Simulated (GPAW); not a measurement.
An input for GPAW 26.7.0 (MoS2 (2H monolayer)):

```python
import json
import numpy as np
from gpaw.mpi import world
from gpaw.response.g0w0 import G0W0

gw = G0W0('full.gpw',
    filename='gw',
    kpts=[0, 4],
    bands=(11, 15),
    ecut=48,
    nbands=95,
    truncation='2D',
    integrate_gamma='sphere',
    q0_correction=True,
    frequencies={'type': 'nonlinear', 'domega0': 0.15, 'omega2': 15.0},
    eta=0.1,
    nblocksmax=True)
gw.calculate()
res = {mode: {k: v for k, v in r.items() if k != 'sigma_eskwn'}
       for mode, r in gw.all_results.items()}

if world.rank == 0:
    with open('result.json', 'w') as f:
        json.dump(res, f, default=lambda x: x.tolist())
```

```sh
mpirun -n 8 gpaw python run.py
```

The stored states that it reads are on a 6×6×1 mesh. The cell holds 3 atoms: 1 Mo and 2 S. Its edges and angles: a = 3.183 Å, b = 3.183 Å, c = 14.400 Å, α = 90.0°, β = 90.0°, γ = 120.0°. Vacuum lies along c.

Question: How long will it take on 8 MPI ranks of Intel Xeon Platinum 8375C at 2.90GHz (Ice Lake), shared host, and how much memory?

It took 26 s; on shared hardware allow 13 s to 52 s. Peak host memory was 2.3 GiB.

The screening grows as filled bands × empty bands × pairs of k points, times the square of the screening basis for the matrix.

[Paths, hosts, dates, memory and timing lines, banners, echoed tables and standing remarks are left out of the program output.]

[Logs are printed without paths, hosts, clocks, repeated set-up lines and the standing remarks that a program may print on its own settings, such as how far it seeks lower states.]

[Runs of the session that timed out or met a known fault of the program may be left out.]

[Hosts, paths, dates, database ids (printed as entryN), source tags and the programs' standing remarks are cut or masked in the printed files.]
